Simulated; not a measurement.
# Localised basis functions on random alloy of the zinc-blende GaP-InP line, x = 0.75 (64 atoms)

Wanted: errors and times of a linear-scaling basis for random alloy of the zinc-blende GaP-InP line, x = 0.75 (64 atoms). A setting counts as converged where the r.m.s. difference of forces stays under 1 % of the r.m.s. force.

Program: an electronic-structure code. Level of theory: Kohn-Sham DFT, PBE, PAW (set soft_2), plane waves. Results are calculated unless marked as measured.

**1. Set-up**

The cell holds 64 atoms: 8 Ga, 32 P and 24 In. Its edges and angles: a = 11.695 Å, b = 11.695 Å, c = 11.695 Å, α = 90.0°, β = 90.0°, γ = 90.0°. It derives from GaP (zinc-blende GaP-InP) and InP, repeated 2×2×2. Zinc-blende GaP-InP: 64 atoms, 24 of 32 Ga sites given to In at random, cell and internal coordinates interpolated linearly between the end members (Vegard's rule); not relaxed, displaced by a Gaussian of 0.02 Å. Lattice constants are starting values near those of PBE.

What the set-up can't give: The host structure and its lattice constant were typed by rule, without a check against the phase diagram. The Brillouin zone is sampled at Γ only, in a cell whose shortest periodic width is 12 Å.

**2. Plane-wave single point**

The first run uses the default basis; a harder plane-wave run follows as the reference for the support functions.

File input.yaml:

```yaml
crystal:
  lattice:
    - [11.695, 0.0, 0.0]
    - [0.0, 11.695, 0.0]
    - [0.0, 0.0, 11.695]
  atoms:
    - { symbol: Ga, position: [0.00278, 0.99895, 0.9991] }
    - { symbol: P, position: [0.12317, 0.12648, 0.12106] }
    - { symbol: In, position: [0.00298, 0.2487, 0.25055] }
    - { symbol: P, position: [0.12457, 0.3775, 0.37148] }
    - { symbol: In, position: [0.24945, 0.99934, 0.25194] }
    - { symbol: P, position: [0.37312, 0.12471, 0.3735] }
    - { symbol: Ga, position: [0.25007, 0.251, 0.99812] }
    - { symbol: P, position: [0.37696, 0.37654, 0.12586] }
    - { symbol: Ga, position: [0.00154, 0.99883, 0.49979] }
    - { symbol: P, position: [0.1234, 0.12454, 0.62591] }
    - { symbol: In, position: [0.99882, 0.24932, 0.74882] }
    - { symbol: P, position: [0.12355, 0.37385, 0.87498] }
    - { symbol: Ga, position: [0.24809, 0.0004, 0.75284] }
    - { symbol: P, position: [0.37627, 0.12467, 0.87348] }
    - { symbol: In, position: [0.24872, 0.25289, 0.50009] }
    - { symbol: P, position: [0.37391, 0.37533, 0.62859] }
    - { symbol: In, position: [0.00021, 0.50106, 0.00051] }
    - { symbol: P, position: [0.1244, 0.62305, 0.1244] }
    - { symbol: Ga, position: [0.99964, 0.751, 0.25143] }
    - { symbol: P, position: [0.12659, 0.87549, 0.37651] }
    - { symbol: In, position: [0.24871, 0.50214, 0.25088] }
    - { symbol: P, position: [0.37449, 0.62584, 0.37487] }
    - { symbol: In, position: [0.25194, 0.7526, 0.00374] }
    - { symbol: P, position: [0.37261, 0.87253, 0.12414] }
    - { symbol: In, position: [0.00027, 0.5015, 0.50054] }
    - { symbol: P, position: [0.12154, 0.62448, 0.62642] }
    - { symbol: In, position: [0.00039, 0.7513, 0.74962] }
    - { symbol: P, position: [0.12466, 0.87532, 0.8757] }
    - { symbol: Ga, position: [0.25034, 0.5002, 0.74885] }
    - { symbol: P, position: [0.37565, 0.62521, 0.87693] }
    - { symbol: In, position: [0.25205, 0.75032, 0.49936] }
    - { symbol: P, position: [0.37391, 0.87572, 0.62513] }
    - { symbol: In, position: [0.49941, 7.0e-05, 0.99894] }
    - { symbol: P, position: [0.62619, 0.12424, 0.12709] }
    - { symbol: In, position: [0.50069, 0.25102, 0.24813] }
    - { symbol: P, position: [0.62529, 0.37627, 0.37337] }
    - { symbol: In, position: [0.74954, 6.0e-05, 0.24765] }
    - { symbol: P, position: [0.87554, 0.12645, 0.37353] }
    - { symbol: In, position: [0.7506, 0.24776, 0.99993] }
    - { symbol: P, position: [0.87224, 0.37692, 0.1257] }
    - { symbol: In, position: [0.49996, 0.99867, 0.50218] }
    - { symbol: P, position: [0.62836, 0.12182, 0.62711] }
    - { symbol: In, position: [0.50278, 0.25058, 0.74795] }
    - { symbol: P, position: [0.62648, 0.37469, 0.87397] }
    - { symbol: In, position: [0.7479, 0.00094, 0.75136] }
    - { symbol: P, position: [0.87393, 0.12589, 0.87304] }
    - { symbol: In, position: [0.75137, 0.25008, 0.49968] }
    - { symbol: P, position: [0.87483, 0.37649, 0.62628] }
    - { symbol: Ga, position: [0.50091, 0.50024, 0.00013] }
    - { symbol: P, position: [0.62606, 0.6254, 0.12617] }
    - { symbol: Ga, position: [0.49947, 0.74584, 0.25178] }
    - { symbol: P, position: [0.62874, 0.87575, 0.37483] }
    - { symbol: In, position: [0.74977, 0.4998, 0.25003] }
    - { symbol: P, position: [0.87308, 0.62412, 0.37329] }
    - { symbol: In, position: [0.75043, 0.74949, 0.00085] }
    - { symbol: P, position: [0.8747, 0.87669, 0.12537] }
    - { symbol: In, position: [0.50375, 0.49676, 0.49889] }
    - { symbol: P, position: [0.62654, 0.62932, 0.62457] }
    - { symbol: In, position: [0.50007, 0.74961, 0.75228] }
    - { symbol: P, position: [0.62451, 0.87616, 0.87445] }
    - { symbol: In, position: [0.74782, 0.50054, 0.75086] }
    - { symbol: P, position: [0.87721, 0.62481, 0.87394] }
    - { symbol: In, position: [0.75096, 0.75041, 0.50048] }
    - { symbol: P, position: [0.87487, 0.87698, 0.62563] }
kpoints:
  mp_grid: { grid: [1, 1, 1] }
hamiltonian:
  xc: pbe
scf:
  occupations: { method: fixed }
output:
  forces: true
  stress: true
  populations: true
  dos:
    method: { smearing: { sigma: 0.08 } }
    de: 0.1
    projected: { site_lists: { Ga: [Ga], In: [In], P: [P] } }
  eigenvalues: true
  write_density: true
  write_potential: true
  volumetric_format: npy
  elf: true
```

Started as:

```console
$ dft run input.yaml --threads 4 --pin off --max-ram 8192MiB --backend cpu --events-out ev --progress --plain --runs-dir out
```

Numbers of over 12 decimals in the logs are rounded to 6 here.

The log of the run:

```text
Engine: dft, aarch64-unknown-linux-gnu
Pseudopotentials: kind: paw
Pseudopotential: Ga, paw, valence charge 13, recommended cutoff 420 eV (normal), Ga.paw
Pseudopotential: P, paw, valence charge 5, recommended cutoff 420 eV (normal), P.paw
Pseudopotential: In, paw, valence charge 13, recommended cutoff 420 eV (normal), In.paw
Functional definition: PBE
  parameter kappa = 0.804
  parameter beta = 0.066725
  exchange = pbe_x(kappa = kappa, mu = beta*pi^2/3)
  correlation = pbe_c(beta = beta)
Crystal: 64 atoms, lattice volume = 1599.561 Å³
Basis set: ecut = 420 eV, 31343 PW (Γ), exchange–correlation on 160×160×160 points (8 copies of the dense FFT grid, shifted against one another)
Bands: 352, of which v1, the nominal top of the filled ones, is band 288 counted from 1 (287 counted from 0)
Symmetry: 1 space group operations
Space group: P1 (ITA 1), of the structure as read, at distance tolerance 1.2e-4 Å
k-points: 1
Non-local potential: Ga, projectors of the file, l = 0: 2, l = 1: 2, l = 2: 3, l = 3: 1
Non-local potential: P, projectors of the file, l = 0: 2, l = 1: 2, l = 2: 2
Non-local potential: In, projectors of the file, l = 0: 2, l = 1: 2, l = 2: 2, l = 3: 2
PAW form: soft (Blöchl's): semilocal exchange-correlation on the pseudo side does not see the compensation charge
PAW one-centre angular grid: Ga, 590 points (default); XC on 64 Gauss nodes
PAW one-centre angular grid: P, 110 points (default); XC on 64 Gauss nodes
PAW one-centre angular grid: In, 590 points (default); XC on 64 Gauss nodes
Initial density: superposition of atomic densities (neutral atoms: chi_scale 0, normalization atom), corrected by the library's trained network
Initial wavefunctions: pseudopotential atomic-orbital guess
Functional: x = pbe(κ = 0.804, μ = 0.219515), c = pbe(β = 0.066725)
SCF iter   1: F=—  HF=-188805.187753 eV  |F-HF|=—  |Δ(HF+E_count)|=         —  Δρ=9.84e-4  dr2=1.77e-2  ethr=1.77e-3  ⟨swp⟩=5.0  Hψ=1317  notcnv=0  defer=59
preconditioner: auto → Resta (q_TF=auto, 2.301 Å⁻¹)  ε∞=3.8  [insulator: Δε(μ)=0.573 eV  Ē_g=13.378 eV  n_scr=340 (ndim 8)  ℏωp=22.3 eV  f_vac=0.025  ε∞_Penn≈3.8]
SCF iter   2: F=—  HF=-188805.177215 eV  |F-HF|=—  |Δ(HF+E_count)|=   1.05e-2  Δρ=4.69e-4  dr2=3.48e-3  ethr=3.08e-6  ⟨swp⟩=3.0  Hψ=697  notcnv=0  defer=62
SCF iter   3: F=—  HF=-188805.178438 eV  |F-HF|=—  |Δ(HF+E_count)|=   1.22e-3  Δρ=2.03e-4  dr2=4.98e-4  ethr=6.04e-7  ⟨swp⟩=2.0  Hψ=583  notcnv=0  defer=62
SCF iter   4: F=—  HF=-188805.178333 eV  |F-HF|=—  |Δ(HF+E_count)|=   1.05e-4  Δρ=6.68e-5  dr2=1.04e-4  ethr=8.64e-8  ⟨swp⟩=2.0  Hψ=581  notcnv=0  defer=62
SCF iter   5: F=—  HF=-188805.178416 eV  |F-HF|=—  |Δ(HF+E_count)|=   8.33e-5  Δρ=2.24e-5  dr2=1.30e-5  ethr=1.81e-8  ⟨swp⟩=2.0  Hψ=581  notcnv=0  defer=62
SCF iter   6: F=—  HF=-188805.178017 eV  |F-HF|=—  |Δ(HF+E_count)|=   3.99e-4  Δρ=6.33e-6  dr2=1.34e-6  ethr=2.26e-9  ⟨swp⟩=2.0  Hψ=421  notcnv=0  defer=62
SCF iter   7: F=—  HF=-188805.178018 eV  |F-HF|=—  |Δ(HF+E_count)|=   7.65e-7  Δρ=2.20e-6  dr2=1.93e-7  ethr=2.32e-10  ⟨swp⟩=3.0  Hψ=644  notcnv=0  defer=62
SCF iter   8: F=-188805.178018 eV  HF=-188805.178018 eV  |F-HF|=3.67e-8  |Δ(HF+E_count)|=   8.80e-8  Δρ=1.07e-6  dr2=3.20e-8  ethr=1.74e-11  ⟨swp⟩=26.0  Hψ=3691  notcnv=0
SCF 1 converged in 8 iterations: F = -188805.178018 eV  dr2 = 3.20e-8
  greatest PAW one-centre occupation: 0.995 electrons in one spin orbital (limit 2), on the Ga atom at site 50 (counted from 0), in its partial waves of l = 2
SCF converged after 8 iterations
Free energy (F): -188805.178018 eV
Harris-Foulkes:  -188805.178018 eV  (|F-HF|=3.67e-8)
Internal energy: -188805.178018 eV  (E = F + TS)
E sigma→0 (E₀):  -188805.178018 eV
Fermi energy:    6.561553 eV
--- Per-component energies (eV) ---
  E_band       = -1964.290397
  E_kinetic    = 8996.292276
  E_local      = -52191.639451  (includes V_loc(G=0)·N_el)
  E_nonlocal   = 13309.805332
  E_hartree    = 21782.708179
  E_xc         = -7666.261651
  E_vxc        = -4765.030963  (∫ρ·V_xc dr)
  E_paw        = -133889.185903  (= ΣΔE_a)
  E_vpaw       = -10879.128074  (= ΣTr[D̂ρ^β])
  E_aug_tail   = -0.000287  (compensation charges beyond the density's cutoff)
  E_ewald      = -39146.896513
  E_smearing   = -0.000000  (= −TS)
  E_closure    = 0.000000  (closes the sum)
  Σ components = -188805.178018   (vs F -188805.178018, Δ=0.00e0)
--- Forces (eV/Å), atoms counted from 1 ---
  atom   1  Ga    -0.24734682     0.15797344    -0.05558835
  atom   2  P      0.39794970    -0.26991861    -0.97387092
  atom   3  In    -0.37564130     0.23738885    -0.30666944
  atom   4  P      0.01954250    -0.11774766     0.46551755
  atom   5  In    -0.11217322     0.12542530    -0.50429835
  atom   6  P      0.31727703     0.22011818     0.29583781
  atom   7  Ga     0.05680185     0.00267412    -0.03895431
  atom   8  P     -0.24093920     0.06149648    -1.36530304
  atom   9  Ga    -0.16122925     0.10989943     0.06017064
  atom  10  P      0.21538651    -1.19584020    -0.19497554
  atom  11  In     0.05109126     0.04522597     0.07820539
  atom  12  P      1.35759753     0.11555673    -0.04922462
  atom  13  Ga     0.04328343     0.03596044    -0.15702110
  atom  14  P     -1.30242271     0.16026034     0.00864747
[...]
atom  63  In     0.23349634     0.13726587    -0.14195577
  atom  64  P      0.63703297     0.54968479    -0.65637297
  max |Σ_I F_I| component: 1.28e-5 eV/Å
--- Stress (GPa, compression-positive) ---
        0.751476       0.085565      -0.021682
        0.085565       0.810373       0.119842
       -0.021682       0.119842       0.815902
  P = ⅓ Tr σ = 0.7926 GPa (7.926 kbar)
--- Band table (eV) ---
  k-point 0: bands = ["-8.0299", "-8.0281", "-8.0269", "-8.0243", [... 336 levels ...], "11.2425", "11.2594", "11.2744", "11.2827", "11.2990", "11.3177", "11.5030", "11.5690", "11.5872", "11.6145", "11.6265", "11.6368"]
--- Löwdin populations: 64 sites ---
  site symbol       q [e]
     0     Ga     12.8863
     1      P      5.1715
     2     In     12.6777
[...]
63      P      5.2289
  spilling = 0.002388 (of n_electrons = 576.000000)
```

Elapsed: 25 s, on 4 threads of Arm Neoverse V1, shared host; peak memory 1.9 GiB; 94 s of CPU time.

Read from the output:

* free energy: -188805.1780 eV
* free energy per atom: -2950.0809 eV/atom
* SCF cycles: 8
* pressure: 0.7926 GPa
* r.m.s. force component: 0.4704 eV/Å
* longest force: 1.617 eV/Å
* Fermi energy: 6.562 eV
* gap (highest filled to lowest empty level): 0.5643 eV
* spilling of the projection: 0.002388

The r.m.s. force component of 0.47 eV/Å sets the scale for the differences below.

**3. Plane waves at 750 eV (750 eV)**

The grid of the support functions holds more waves than the default cutoff, so they are judged against a harder plane-wave run.

input.yaml, the sections that differ from step 2:

```yaml
output:
  forces: true
  eigenvalues: true
basis:
  ecutwfc: "750 eV"
# crystal, kpoints, hamiltonian, scf: as in step 2
```

The log of the run:

```text
[...]
Crystal: 64 atoms, lattice volume = 1599.561 Å³
Basis set: ecut = 750 eV, 74509 PW (Γ), exchange–correlation on 216×216×216 points (8 copies of the dense FFT grid, shifted against one another)
Bands: 352, of which v1, the nominal top of the filled ones, is band 288 counted from 1 (287 counted from 0)
Symmetry: 1 space group operations
[...]
k-points: 1
[...]
SCF iter   1: F=—  HF=-188805.262318 eV  |F-HF|=—  |Δ(HF+E_count)|=         —  Δρ=1.05e-3  dr2=1.82e-2  ethr=1.77e-3  ⟨swp⟩=6.0  Hψ=1341  notcnv=0  defer=62
[...]
SCF iter   3: F=—  HF=-188805.253104 eV  |F-HF|=—  |Δ(HF+E_count)|=   1.21e-3  Δρ=2.35e-4  dr2=6.06e-4  ethr=6.11e-7  ⟨swp⟩=2.0  Hψ=583  notcnv=0  defer=43
automatic band count: iteration 3 solves 333 bands in place of 352: the levels show a gap, and the empty bands left out lie too high to hold charge; the band table lists the bands solved (type scf.n_extra_bands for more)
SCF iter   4: F=—  HF=-188805.252840 eV  |F-HF|=—  |Δ(HF+E_count)|=   2.64e-4  Δρ=7.32e-5  dr2=1.10e-4  ethr=1.05e-7  ⟨swp⟩=3.0  Hψ=621  notcnv=0  defer=43
[...]
SCF iter   8: F=-188805.254056 eV  HF=-188805.254056 eV  |F-HF|=7.33e-9  |Δ(HF+E_count)|=   3.43e-8  Δρ=1.23e-6  dr2=2.11e-8  ethr=1.74e-11  ⟨swp⟩=19.0  Hψ=2174  notcnv=0
SCF 1 converged in 8 iterations: F = -188805.254056 eV  dr2 = 2.11e-8
[...]
SCF converged after 8 iterations
Free energy (F): -188805.254056 eV
[...]
Internal energy: -188805.254056 eV  (E = F + TS)
E sigma→0 (E₀):  -188805.254056 eV
Fermi energy:    6.561122 eV
[...]
Σ components = -188805.254056   (vs F -188805.254056, Δ=0.00e0)
--- Forces (eV/Å), atoms counted from 1 ---
  atom   1  Ga    -0.24725974     0.15794424    -0.05556877
  atom   2  P      0.39786497    -0.26985203    -0.97311535
  atom   3  In    -0.37559104     0.23739248    -0.30656416
  atom   4  P      0.01954308    -0.11776746     0.46550302
[...]
atom  64  P      0.63663716     0.54926906    -0.65596352
  max |Σ_I F_I| component: 1.10e-5 eV/Å
--- Band table (eV) ---
[...]
```

It took 36 s on 4 threads; peak memory 3.9 GiB; 2.3 min of CPU time.

Forces differ from the reference by 0.26 meV/Å r.m.s., 0.055 % of their size, well within a tolerance of 1 %; the energy by -1.2 meV/atom. It took 36 s and 8 cycles; the reference's time can't be set against it, since the two runs asked for unlike analyses.

**4. Support functions medium**

The cell is solved in localised support functions. Besides, the program derives a nominal cutoff of 420 eV for this run, against the reference's 750.

This step: Kohn-Sham DFT, PBE, PAW (set soft_2), localised support functions (medium).

input.yaml, the sections that differ from step 3:

```yaml
scf:
  occupations: { method: fixed }
  eigensolver: { kind: { support_functions: { accuracy: medium } } }
  max_iter: 150
# crystal, kpoints, hamiltonian, output: as in step 3
# basis: removed
```

The log of the run:

```text
Warning: scf.eigensolver.kind.support_functions: disabling space-group detection — the functions' gradient is summed over unrotated k-points, so no spatial operation reduces the k-mesh or symmetrises the density; time reversal is kept, so that k and −k are solved as one point where they differ and the mesh holds both, and exact exchange and, on two spinor components, a DFT+U term hold to it where the run has them: [...]
settings of this run that can trade accuracy for cost: scf.eigensolver.kind.support_functions [...]
[...]
Crystal: 64 atoms, lattice volume = 1599.561 Å³
Basis set: ecut = 420 eV, 31343 PW (Γ), exchange–correlation on 160×160×160 points (8 copies of the dense FFT grid, shifted against one another)
Bands: 346, of which v1, the nominal top of the filled ones, is band 288 counted from 1 (287 counted from 0)
Symmetry: 1 space group operations
k-points: 1
[...]
SCF iter   1: F=—  HF=-188765.449047 eV  |F-HF|=—  |Δ(HF+E_count)|=         —  Δρ=3.45e-2  dr2=1.63e1  ethr=1.00e-1
[...]
SCF iter  28: F=—  HF=-188805.249723 eV  |F-HF|=—  |Δ(HF+E_count)|=   2.91e-4  Δρ=1.89e-5  dr2=5.54e-6  ethr=2.04e-9  κ⁻¹=4.3e-6(r=7)
SCF iter  29: F=-188805.249993 eV  HF=-188805.249994 eV  |F-HF|=5.67e-7  |Δ(HF+E_count)|=   2.71e-4  Δρ=5.66e-6  dr2=6.90e-7  ethr=9.62e-10
SCF 1 converged in 29 iterations: F = -188805.262267 eV  dr2 = 6.90e-7
[...]
SCF converged after 29 iterations
Stability not checked: this state was not tested for a lower state beside it, because the mixer in use, unlike msr1, does not test its closes by its own steps (another_mixer; see scf.mixing.algorithm and scf.lower_state_search)
Free energy (F): -188805.262267 eV
[...]
Internal energy: -188805.262267 eV  (E = F + TS)
E sigma→0 (E₀):  -188805.262267 eV
Fermi energy:    6.561060 eV
[...]
Σ components = -188805.262267   (vs F -188805.262267, Δ=0.00e0)
--- Forces (eV/Å), atoms counted from 1 ---
  atom   1  Ga    -0.24731264     0.15805787    -0.05550713
  atom   2  P      0.39794355    -0.26989857    -0.97351997
  atom   3  In    -0.37601777     0.23728388    -0.30642137
  atom   4  P      0.01971370    -0.11766503     0.46535330
[...]
atom  64  P      0.63678069     0.54933351    -0.65633152
  max |Σ_I F_I| component: 7.73e-4 eV/Å
--- Band table (eV) ---
[...]
```

It took 3.6 min on 4 threads; peak memory 3.3 GiB.

The program notes that the band table was not solved further than the SCF left it and it switched symmetry off.

Keys that differ from the reference: basis.ecutwfc removed, support_functions.accuracy = "medium" and scf.max_iter = 150.

Forces differ from the reference by 0.18 meV/Å r.m.s., 0.038 % of their size, well within a tolerance of 1 %; the energy by -0.13 meV/atom. It took 6.1 times the reference's time (shared host, so rough). The two runs also began from different starting densities, which bears on cycles and time.

**5. Support functions low**

The cell is solved in localised support functions. Besides, the program derives a nominal cutoff of 420 eV for this run, against the reference's 750.

This step: Kohn-Sham DFT, PBE, PAW (set soft_2), localised support functions (low).

input.yaml, the sections that differ from step 4:

```yaml
scf:
  occupations: { method: fixed }
  eigensolver: { kind: { support_functions: { accuracy: low } } }
  max_iter: 150
# crystal, kpoints, hamiltonian, output: as in step 4
```

The log of the run:

```text
[...]
Crystal: 64 atoms, lattice volume = 1599.561 Å³
Basis set: ecut = 420 eV, 31343 PW (Γ), exchange–correlation on 160×160×160 points (8 copies of the dense FFT grid, shifted against one another)
Bands: 346, of which v1, the nominal top of the filled ones, is band 288 counted from 1 (287 counted from 0)
Symmetry: 1 space group operations
k-points: 1
[...]
SCF iter   1: F=—  HF=-188765.449047 eV  |F-HF|=—  |Δ(HF+E_count)|=         —  Δρ=3.45e-2  dr2=1.63e1  ethr=1.00e-1
[...]
SCF iter  26: F=—  HF=-188805.249181 eV  |F-HF|=—  |Δ(HF+E_count)|=   3.39e-4  Δρ=7.94e-5  dr2=7.28e-5  ethr=1.30e-8  κ⁻¹=3.3e-6(r=7)
SCF iter  27: F=-188805.249417 eV  HF=-188805.249432 eV  |F-HF|=1.53e-5  |Δ(HF+E_count)|=   2.51e-4  Δρ=2.27e-5  dr2=1.17e-5  ethr=1.26e-8
SCF 1 converged in 27 iterations: F = -188805.262257 eV  dr2 = 1.17e-5
[...]
SCF converged after 27 iterations
[...]
Free energy (F): -188805.262257 eV
[...]
Internal energy: -188805.262257 eV  (E = F + TS)
E sigma→0 (E₀):  -188805.262257 eV
Fermi energy:    6.560658 eV
[...]
Σ components = -188805.262257   (vs F -188805.262257, Δ=0.00e0)
--- Forces (eV/Å), atoms counted from 1 ---
  atom   1  Ga    -0.24732530     0.15808911    -0.05550094
  atom   2  P      0.39796558    -0.26986858    -0.97343936
  atom   3  In    -0.37609761     0.23730448    -0.30640565
  atom   4  P      0.01970357    -0.11765743     0.46537294
[...]
atom  64  P      0.63669631     0.54924659    -0.65629025
  max |Σ_I F_I| component: 8.45e-4 eV/Å
--- Band table (eV) ---
[...]
```

It took 3.5 min on 4 threads; peak memory 3.3 GiB; 14 min of CPU time.

Keys that differ from the reference: basis.ecutwfc removed, support_functions.accuracy = "low" and scf.max_iter = 150.

Forces differ from the reference by 0.17 meV/Å r.m.s., 0.037 % of their size, well within a tolerance of 1 %; the energy by -0.13 meV/atom. It took 5.8 times the reference's time (shared host, so rough). The two runs also began from different starting densities, which bears on cycles and time.

(Continued in part 2 of 3.)

[Logs are printed without paths, hosts, clocks, repeated set-up lines and the standing remarks that a program may print on its own settings, such as how far it seeks lower states.]

[Hosts, paths, dates, database ids (printed as entryN), source tags and the programs' standing remarks are cut or masked in the printed files.]
